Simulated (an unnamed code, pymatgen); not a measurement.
## From a powder pattern to the unit cell

Radiation: neutrons of λ = 1.909 Å. One phase. Its formula is AsC.

Simulated with pymatgen: kinematic powder neutron diffraction, constant wavelength, bound coherent scattering lengths of natural elements, Lorentz factor 1/(sin² θ cos θ), nuclear scattering alone; isotropic B of 1.23 Å² (As) and 2.19 Å² (C). Listed are lines of intensity 1 or more between 5° and 90°.

| 2θ (°) | d (Å) | I |
| --- | --- | --- |
| 33.906 | 3.2735 | 100.0 |
| 36.661 | 3.0350 | 15.0 |
| 44.113 | 2.5418 | 68.7 |
| 50.792 | 2.2256 | 15.7 |
| 67.797 | 1.7114 | 29.8 |
| 71.196 | 1.6398 | 91.4 |
| 71.347 | 1.6367 | 23.2 |
| 76.129 | 1.5481 | 20.6 |
| 77.952 | 1.5175 | 8.4 |
| 82.992 | 1.4406 | 6.3 |
| 86.004 | 1.3995 | 33.6 |
| 87.598 | 1.3791 | 5.8 |
| 87.783 | 1.3768 | 13.8 |

Q: What are the crystal system, the lattice parameters and the possible space groups?

The lines index on orthorhombic axes, where 1/d² = h²/a² + k²/b² + l²/c². Least squares over the listed lines gives 1/a² = 0.104310, 1/b² = 0.023330 and 1/c² = 0.027141 Å⁻².

| 2θ (°) | 1/d² obs | hkl | 1/d² calc |
| --- | --- | --- | --- |
| 33.906 | 0.09332 | 020 | 0.09332 |
| 36.661 | 0.10856 | 002 | 0.10856 |
| 44.113 | 0.15478 | 111 | 0.15478 |
| 50.792 | 0.20188 | 022 | 0.20188 |
| 67.797 | 0.34142 | 131 | 0.34142 |
| 71.196 | 0.37191 | 113 | 0.37191 |
| 71.347 | 0.37328 | 040 | 0.37328 |
| 76.129 | 0.41724 | 200 | 0.41724 |
| 77.952 | 0.43425 | 004 | 0.43425 |
| 82.992 | 0.48185 | 042 | 0.48184 |
| 86.004 | 0.51056 | 220 | 0.51056 |
| 87.598 | 0.52580 | 202 | 0.52580 |
| 87.783 | 0.52757 | 024 | 0.52757 |

Cell: a = 3.0963 Å, b = 6.5470 Å, c = 6.0700 Å; volume 123.0 Å³. The axes may be named in another order, which changes the symbols below.

All indices obey h, k, l all odd or all even, so the lattice is face-centred (F). The space group sets no further condition on zones or rows. Absences alone leave F222, F2mm, Fm2m, Fmm2 and Fmmm; intensities must choose among them.

In the model, 4 formula units of AsC fill the cell, 15.4 Å³ a site, density 4.69 g/cm³.

The structure behind the pattern is AsC in Fmm2 (no. 42):

```csv
site,atom,x,y,z
4a,As,1/2,0,0.1775
4a,C,1/2,0,0.4963
```

The structure is made up (other elements in a known structure type) and was relaxed with DFT (PBEsol) in that symmetry; it need not be stable.

Measured cost of the runs behind these results (AsC), all on 4 threads of Arm Neoverse V2, shared host:

| program | run | level | atoms | k-mesh | cutoff | wall time |
| --- | --- | --- | --- | --- | --- | --- |
| pymatgen | neutron powder pattern | – | – | – | – | 1.2 s |
| unnamed code | cell relaxation | PBEsol | 2 | 10×10×10 | 420 eV | 33 s |

[Logs are printed without paths, hosts, clocks, repeated set-up lines and the standing remarks that a program may print on its own settings, such as how far it seeks lower states.]

[A formula made up here can match a known compound.]
